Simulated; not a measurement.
Ca2Ir, from a guessed structure to a relaxed one. Symmetry: P6/mmm, No. 191, hexagonal system. The conventional cell has a = 4.913 Å, b = 4.913 Å, c = 3.133 Å, α = 90.00°, β = 90.00°, γ = 120.00°. Nearest to Ir lie 2 Ir at 3.13 Å and 12 Ca at 3.24 Å. Nearest to Ca lie 5 Ca at 2.84 to 3.13 Å and 6 Ir at 3.24 Å. Farther neighbours are not listed. The calculation used DFT, PBE, plane-wave PAW, files of the set soft_1, scalar-relativistic, no spin, cell and ions relaxed at zero pressure; PAW set soft_1 (and 1 further level or step), with cutoff 420 eV, 6×6×8 k-mesh, Fermi-Dirac occupations, smearing width 0.05 eV, PAW set soft 1 in one of its runs. The space group, relaxed is P6/mmm. The conventional cell is a = 4.913, b = 4.913, c = 3.133 Å; α = 90.0°, β = 90.0°, γ = 120.0°. The volume per atom is 21.83 Å³ (guess 26.93). It took 2 runs, 9.5 s in all on 4 threads of Intel Xeon Platinum 8259CL at 2.50GHz (Skylake/Cascade Lake), shared host (the runs of this entry). Ca2Ir relaxes to P6/mmm with a = 4.913, b = 4.913 and c = 3.133 Å. The guessed volume was 23 % too large. Bands cross the Fermi level, so it is a metal or semimetal at this level. The electron count is odd, which forces that without spin polarisation or a larger cell. Spin-orbit coupling is left out, which can matter for elements this heavy. The runs have no spin, and magnetism wasn't tested.

[Hosts, paths, dates, database ids (printed as entryN), source tags and the programs' standing remarks are cut or masked in the printed files.]
